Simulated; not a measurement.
# How fast states decay through CsNaAg2O4

Wanted: the relaxed cell of CsNaAg2O4, its band edges and its decay constants. It is built by putting Na for part of the Cs in the CsAgO2 structure of space group Cmcm, with the volume rescaled by atomic radii. The parent structure comes from the Materials Project.

Calculated with an electronic-structure code; PBE DFT, plane waves, PAW files, in the first sound run; inputs show where later runs differ.

Most raw output is cut from this account.

The structure was built from a prototype and need not be the compound's stable phase.

## (1) Starting point

The structure is orthorhombic, space group Amm2 (No. 38). The conventional cell has a = 5.650 Å, b = 4.886 Å, c = 11.966 Å, α = 90.00°, β = 90.00°, γ = 90.00°. Nearest to Cs lie 6 O at 2.80 to 3.00 Å. Na has 6 O at 2.80 to 3.00 Å nearest. Nearest to Ag lie 4 O at 1.90 Å. Nearest to O lie 2 Ag at 1.90 Å and 1 Na at 2.80 Å and 2 Cs at 3.00 Å. Nearest to O lie 2 Ag at 1.90 Å and 1 Cs at 2.80 Å and 2 Na at 3.00 Å. It derives from CsAgO2. Na for part of the Cs in the CsAgO2 structure of space group Cmcm. Farther neighbours and most contacts between anions are not listed.

Coordinates:

```cif
data_structure
_symmetry_space_group_name_H-M 'Amm2'
_symmetry_Int_Tables_number 38
_cell_length_a 5.6502
_cell_length_b 4.8858
_cell_length_c 11.9662
_cell_angle_alpha 90.000
_cell_angle_beta 90.000
_cell_angle_gamma 90.000
_cell_volume 330.34
loop_
_atom_site_label
_atom_site_type_symbol
_atom_site_symmetry_multiplicity
_atom_site_Wyckoff_symbol
_atom_site_fract_x
_atom_site_fract_y
_atom_site_fract_z
_atom_site_occupancy
Cs1 Cs 2 b 0.50000 0.50000 0.80622 1
Na1 Na 2 a 0.00000 0.00000 0.69378 1
Ag1 Ag 2 a 0.00000 0.00000 0.99746 1
Ag2 Ag 2 b 0.50000 0.50000 0.50254 1
O1 O 4 c 0.25516 0.00000 0.89412 1
O2 O 4 c 0.75516 0.50000 0.60588 1
```

## (2) Relaxing the new crystal

The substituted atoms don't fit the parent's cell, so cell and atoms relax together. A small smearing keeps the run stable in case the gap closes on the way.

File input.yaml:

```yaml
crystal:
  lattice:
    - [2.4429206757, -5.9830901021, 0.0]
    - [2.4429206757, 5.9830901021, 0.0]
    - [0.0, 0.0, 5.6502254961]
  atoms:
    - { symbol: Cs, position: [0.69378353, 0.30621647, 0.75] }
    - { symbol: Na, position: [0.30621647, 0.69378353, 0.25] }
    - { symbol: Ag, position: [0.00254102, 0.99745898, 0.25] }
    - { symbol: Ag, position: [0.99745898, 0.00254102, 0.75] }
    - { symbol: O, position: [0.10587514, 0.89412486, 0.50515639] }
    - { symbol: O, position: [0.89412486, 0.10587514, 0.00515639] }
    - { symbol: O, position: [0.89412486, 0.10587514, 0.49484361] }
    - { symbol: O, position: [0.10587514, 0.89412486, 0.99484361] }
kpoints:
  mp_grid: { grid: [6, 6, 4] }
scf:
  occupations: { method: gaussian, width: 0.03 }
hamiltonian:
  xc: pbe
output:
  forces: true
  stress: true
relax:
  f_tol: 0.02
  max_steps: 60
  cell: {}
```

Started as:

```
$ dft run input.yaml --threads 2 --pin off --max-ram 4096MiB --backend cpu --events-out ev --progress --plain --runs-dir out
```

Wall time 3.9 min (2 threads of Intel Xeon Platinum 8259CL at 2.50GHz (Skylake/Cascade Lake), shared host); peak memory 0.73 GiB; 7.6 min of CPU time.

Step by step:

```
step  energy less that of the first step (eV)  largest force component (eV/Å)  pressure (GPa)  volume (Å³)
   1                                   0.0000                          2.9492           11.93       165.17
   2                                  -0.9032                          1.1854            3.13       175.08
   3                                  -1.0660                          0.2329            1.03       172.55
   4                                  -1.0813                          0.2418           -0.02       176.26
   5                                  -1.0859                          0.0496           -0.07       177.15
   6                                  -1.0875                          0.0514            0.07       176.90
   7                                  -1.0863                          0.0124            0.02       177.99
  8*                                  -1.1262                          0.0119            0.35       177.99
   9                                  -1.1244                          0.0139            0.06       180.34
  10                                  -1.1231                          0.0043            0.01       181.04
 11*                                  -1.1302                          0.0043            0.04       181.04
  12                                  -1.1289                          0.0032            0.00       181.78
 13*                                  -1.1306                          0.0032            0.01       181.78
```

Relaxation steps marked * repeat the geometry before them on a plane-wave basis chosen anew for their cell, so energy and pressure can jump there.

Forces are held to the 4 operations that the run works with; a distortion that breaks them can't arise in this run.

```
conventional cell, symmetrised  before   after   change
                         a (Å)   5.650   5.994   +6.1 %
                         b (Å)   4.886   5.031   +3.0 %
                         c (Å)  11.966  12.055   +0.7 %
              volume (Å³/atom)   20.65   22.72  +10.1 %
```

The atoms that moved most (Å, as changes of fractional coordinates times the final cell):

```
atom     dx      dy      dz  length
 Na2  0.000   0.395   0.000   0.395
  O5  0.000  -0.143  -0.039   0.148
  O8  0.000  -0.143   0.039   0.148
 Ag4  0.000  -0.070   0.000   0.070
 Cs1  0.000  -0.038   0.000   0.038
 Ag3  0.000  -0.035   0.000   0.035
  O6  0.000   0.016  -0.003   0.016
  O7  0.000   0.016   0.003   0.016
```

Numbers from this step:

```
free energy  : -24602.9674 eV
Fermi energy : 4.402 eV
pressure     : 0.005361 GPa
```

The largest force component on a free atom ends at 0.0032 eV/Å.

## (3) The bulk crystal and its band edges

The energy window and the wavevectors of the next steps follow from the band edges, so these are searched first, off the mesh as well.

File input.yaml:

```yaml
crystal:
  lattice:
    - [2.5154776537, -6.0276404842, 0.0]
    - [2.5154776537, 6.0276404842, 0.0]
    - [0.0, 0.0, 5.9944495744]
  atoms:
    - { symbol: Cs, position: [0.696942688, 0.303057312, 0.75] }
    - { symbol: Na, position: [0.27341464, 0.72658536, 0.25] }
    - { symbol: Ag, position: [0.0054223303, 0.9945776697, 0.25] }
    - { symbol: Ag, position: [1.0032278359, -0.0032278359, 0.75] }
    - { symbol: O, position: [0.1177199637, 0.8822800363, 0.4986863606] }
    - { symbol: O, position: [0.8927762893, 0.1072237107, 0.0046960015] }
    - { symbol: O, position: [0.8927762893, 0.1072237107, 0.4953039985] }
    - { symbol: O, position: [0.1177199637, 0.8822800363, 1.0013136394] }
kpoints:
  mp_grid: { grid: [6, 6, 4] }
  band_path: { path: [VBM, CBM], npoints: 30 }
scf:
  occupations: { method: fixed }
hamiltonian:
  xc: pbe
output:
  eigenvalues: true
  write_potential: true
  write_density: true
  volumetric_format: npy
  elf: true
```

The job ended after 82 s (2 threads; peak memory 0.73 GiB; 2.7 min of CPU time).

This step gave:

```
free energy         : -24602.9675 eV
Fermi energy        : 4.020 eV
gap on the k-mesh   : 0.7636 eV
gap on path         : 0.7635 eV, by band count; negative where bands overlap
direct gap on path  : 1.194 eV
edge places on path : 0, 0.9619 1/A along the path
```

The electronic bands at the labelled points (eV, zero at the Fermi level (highest filled level under fixed occupations); v1 is the highest filled band, c1 the lowest empty one):

```
  point     v4     v3     v2     v1    c1    c2    c3    c4
    VBM  -1.16  -0.99  -0.20   0.00  1.44  2.09  3.69  5.11
halfway  -1.03  -0.80  -0.30  -0.27  1.19  1.76  4.47  5.27
    CBM  -1.05  -0.61  -0.48  -0.46  0.76  1.35  4.53  5.21
```

Electrostatic potential energy in the ac plane of the conventional cell at fractional y = 0.000, with atoms of Cs and Na and Ag and O within 0.2 Å of it. With pseudopotentials it is smooth inside the atoms' cores, unlike the true potential.

Values in eV, 13 rows by 16 columns, each cell a mean:
```
-29 -22  -8  -3  -4  -3 -15 -27 -29 -21  -7  -3  -4  -4 -16 -28
  4   5  -9 -35 -38 -21   4   6   6   6  -7 -34 -38 -23   3   5
 -5   1   5   4   4   8   9   9   9   9   9   6   4   5   4  -3
-40 -25  -1   5   8   8   9   9   9   9   9   8   6   3 -12 -37
 -3   1   5   7   8   9   9   9   9   9   9   8   7   6   3  -1
  7   8   8   9   9   9   9   9   9   9   9   9   9   8   8   8
  9   9   9   9   9   8   8   8   8   8   8   9   9   9   9   9
  9   9   9   8   8   6   4   1   0   2   5   7   8   9   9   9
  9   8   8   7   4  -6 -17 -17 -17 -18 -12   1   6   8   8   9
  9   9   8   8   5  -5 -16 -17 -17 -17 -11   2   7   8   8   9
  9   9   8   4   2   5   5   2   2   4   6   3   2   7   9   9
  5   5 -10 -35 -38 -20   4   4   4   5  -6 -33 -38 -24   2   5
-31 -23  -8  -3  -3  -3 -17 -30 -32 -24  -8  -2  -3  -4 -17 -29
```
Columns run along a (6.0 Å; values clipped at the 3rd and 97th percentile), rows up along c (12.1 Å), edges of the conventional cell, whose origin can differ from the input's. Atoms in or near the plane, at fractional coordinates: Cs at (0.50, 0.30), Na at (0.00, 0.73), Ag at (0.00, 0.99), Ag at (0.50, 0.00), O at (0.25, 0.88), O at (0.75, 0.11), O at (0.25, 0.11), O at (0.75, 0.88).

Valence density in the ac plane of the conventional cell at fractional y = 0.000, with atoms of Cs and Na and Ag and O within 0.2 Å of it. It is the smooth field of the valence electrons, not physical close to the nuclei.

Values in e/Å³, 13 rows by 16 columns, each cell a mean:
```
 9  4  1  1  1  1  2  7  9  4  1  1  1  1  2  7
 0  0  1  4  5  2  1  0  0  0  1  4  5  3  1  0
 1  0  0  0  1  0  0  0  0  0  0  0  1  0  0  1
13  4  0  0  0  0  0  0  0  0  0  0  0  0  1 10
 1  0  0  0  0  0  0  0  0  0  0  0  0  0  0  0
 0  0  0  0  0  0  0  0  0  0  0  0  0  0  0  0
 0  0  0  0  0  0  0  0  0  0  0  0  0  0  0  0
 0  0  0  0  0  0  0  0  0  0  0  0  0  0  0  0
 0  0  0  0  0  1  1  1  1  1  1  0  0  0  0  0
 0  0  0  0  0  0  1  1  1  1  1  0  0  0  0  0
 0  0  0  1  1  0  0  0  0  0  0  1  1  0  0  0
 0  0  2  5  5  2  1  0  0  0  1  4  6  3  1  0
10  5  1  1  1  1  3  8 10  5  1  1  1  1  3  8
```
Columns run along a (6.0 Å), rows up along c (12.1 Å), edges of the conventional cell, whose origin can differ from the input's. Atoms in or near the plane, at fractional coordinates: Cs at (0.50, 0.30), Na at (0.00, 0.73), Ag at (0.00, 0.99), Ag at (0.50, 0.00), O at (0.25, 0.88), O at (0.75, 0.11), O at (0.25, 0.11), O at (0.75, 0.88).

ELF in the ac plane of the conventional cell at fractional y = 0.000, with atoms of Cs and Na and Ag and O within 0.2 Å of it. It is the smooth field of the valence electrons, not physical close to the nuclei.

Ten even steps from '0' (0.00) to '9' (0.88), each cell a mean:
```
86322236874222247
43477742433677633
13775772115855851
03788872015888851
10267741002677411
55112210000121035
36400000000000165
65200000000000046
10000000000000001
00000000000000000
00000000000000000
00000000000000000
00000000000000000
00000135554200000
00002589999730000
00015998679973000
00026994018984000
00003797569951000
00111258997311100
01577421221367630
03788862014888851
13775772114865851
53467633543577534
86322236875222257
```
Columns run along a (6.0 Å), rows up along c (12.1 Å), edges of the conventional cell, whose origin can differ from the input's. Atoms in or near the plane, at fractional coordinates: Cs at (0.50, 0.30), Na at (0.00, 0.73), Ag at (0.00, 0.99), Ag at (0.50, 0.00), O at (0.25, 0.88), O at (0.75, 0.11), O at (0.25, 0.11), O at (0.75, 0.88).

The searched edges give 0.764 eV, as on the mesh.

## (4) Decaying states in the gap, plane (001), k-mesh 4×6×6

This step: PBE DFT, plane waves, PAW files; complex bands by layer matching along the plane's normal.

The same crystal is laid in a cell whose first two vectors span the (001) plane (indices of the standard conventional cell, whose axes can be ordered otherwise than in the bulk input). At fixed energy and wavevector in the plane the solver finds all kz, real and complex. A few wavevectors are listed, (0, 0), (-0.5, 0) and (0, 0.3542) in units of the plane's reciprocal vectors; the slowest state needn't be among them.

File input.yaml:

```yaml
crystal:
  lattice:
    - [5.994449574, 0.0, 0.0]
    - [0.0, 5.030955307, 0.0]
    - [0.0, 2.515477654, 6.027640484]
  atoms:
    - { symbol: Cs, position: [0.75, 0.696942688, 0.606114624] }
    - { symbol: Na, position: [0.25, 0.27341464, 0.45317072] }
    - { symbol: Ag, position: [0.25, 0.0054223303, 0.9891553394] }
    - { symbol: Ag, position: [0.75, 0.0032278359, 0.9935443282] }
    - { symbol: O, position: [0.4986863606, 0.1177199637, 0.7645600726] }
    - { symbol: O, position: [0.0046960015, 0.8927762893, 0.2144474214] }
    - { symbol: O, position: [0.4953039985, 0.8927762893, 0.2144474214] }
    - { symbol: O, position: [0.0013136394, 0.1177199637, 0.7645600726] }
kpoints:
  mp_grid: { grid: [4, 6, 6] }
scf:
  occupations: { method: fixed }
hamiltonian:
  xc: pbe
output:
  eigenvalues: true
  transmission:
    leads: [[0, 0]]
    kpoints: [[0.0, 0.0], [-0.5, 0.0], [0.0, 0.3542]]
    e_range: [-1.0, 1.76]
    de: 0.07
```

Elapsed: 78 s, on 2 threads; peak memory 1 GiB; 2.6 min of CPU time.

This step gave:

* free energy: -24602.9676 eV
* level to which the leads are filled: 0.3818 eV from the Fermi level
* decay constant at the filling level, zone centre: 0.4199 Å⁻¹
* decay constant at the filling level, slowest listed point: 0.3039 Å⁻¹

K parallel (0, 0); values up to 1.5 1/Å, a degenerate pair printed once or twice; energies at which all values exceed this have no row. Table of Im kz of the slowest decaying states by energy, zero at the highest filled level on the SCF mesh:

```
energy (eV)  decay 1 (Å⁻¹)  decay 2 (Å⁻¹)  decay 3 (Å⁻¹)  decay 4 (Å⁻¹)
      -1.00         0.0519          0.237          0.478          0.577
      -0.79          0.304          0.323          0.496          0.622
      -0.58          0.339          0.367          0.492          0.650
      -0.44          0.326          0.386          0.469          0.663
      -0.23          0.221          0.358          0.405          0.659
      -0.02          0.259          0.415          0.645          0.682
       0.19          0.389          0.420          0.519          0.627
       0.40          0.420          0.510          0.604          0.622
       0.54          0.417          0.567          0.584          0.666
       0.75          0.411          0.547          0.633          0.665
       0.96          0.401          0.494          0.648          0.686
       1.17          0.387          0.406          0.623          0.730
       1.31          0.286          0.376          0.601          0.736
       1.52          0.254          0.356          0.545          0.726
       1.73          0.332          0.483          0.715          0.795
```

K parallel (-0.5, 0); values up to 1.5 1/Å, a degenerate pair printed once or twice; energies at which all values exceed this have no row. The Im kz of the slowest decaying states by energy, zero at the highest filled level on the SCF mesh:

```
energy (eV)  decay 1 (Å⁻¹)  decay 2 (Å⁻¹)  decay 3 (Å⁻¹)  decay 4 (Å⁻¹)
      -1.00          0.228          0.373          0.456          0.519
      -0.79          0.136          0.211          0.340          0.547
      -0.58          0.118          0.382          0.597          0.613
      -0.44          0.198          0.393          0.625          0.627
      -0.23          0.395          0.445          0.630          0.639
      -0.02          0.381          0.561          0.640          0.707
       0.19          0.353          0.628          0.638          0.693
       0.40          0.304          0.604          0.695          0.705
       0.54          0.252          0.582          0.717          0.726
       0.75         0.0676          0.544          0.735          0.764
       0.96          0.496          0.753          0.795          0.799
       1.17          0.183          0.423          0.769          0.816
       1.31          0.265          0.314          0.779          0.827
       1.52          0.292          0.335          0.455          0.793
       1.73          0.372          0.379          0.495          0.806
```

K parallel (0, 0.3542); values up to 1.5 1/Å, a degenerate pair printed once or twice; energies at which all values exceed this have no row. Im kz of the slowest decaying states against energy, zero at the highest filled level on the SCF mesh:

```
energy (eV)  decay 1 (Å⁻¹)  decay 2 (Å⁻¹)  decay 3 (Å⁻¹)  decay 4 (Å⁻¹)
      -1.00          0.180          0.432          0.525          0.812
      -0.86          0.236          0.360          0.465          0.556
      -0.72          0.310          0.406          0.479          0.574
      -0.58          0.334          0.428          0.482          0.581
      -0.44          0.334          0.436          0.471          0.576
      -0.30          0.311          0.430          0.432          0.545
      -0.16          0.241          0.272          0.411          0.535
      -0.02          0.335          0.412          0.591          0.799
       0.12          0.362          0.462          0.624          0.802
       0.26          0.425          0.492          0.648          0.805
       0.40          0.463          0.511          0.666          0.809
       0.47          0.478          0.518          0.674          0.810
       0.61          0.500          0.529          0.689          0.814
       0.75          0.516          0.535          0.701          0.817
       0.89          0.526          0.538          0.711          0.805
       1.03          0.530          0.539          0.720          0.774
       1.17          0.526          0.536          0.727          0.728
       1.31          0.509          0.532          0.639          0.733
       1.45          0.199          0.526          0.610          0.737
       1.59          0.449          0.518          0.637          0.741
       1.73          0.508          0.522          0.642          0.742
```

At the listed wavevectors the last open channel is at -0.02 eV and the next at +0.82 eV on the grid. At +0.40 eV, the grid energy nearest the filling level (the middle of the gap on the SCF mesh), the slowest state at the listed wavevectors decays with κ = 0.304 Å⁻¹, its amplitude falling by e over 3.3 Å. Through 1 nm of this crystal that state's transmission falls by exp(−2 × 0.304 Å⁻¹ × 10 Å) = 0.0023.

[end of part 1 of 3]

[Logs are printed without paths, hosts, clocks, repeated set-up lines and the standing remarks that a program may print on its own settings, such as how far it seeks lower states.]

[Hosts, paths, dates, database ids (printed as entryN), source tags and the programs' standing remarks are cut or masked in the printed files.]
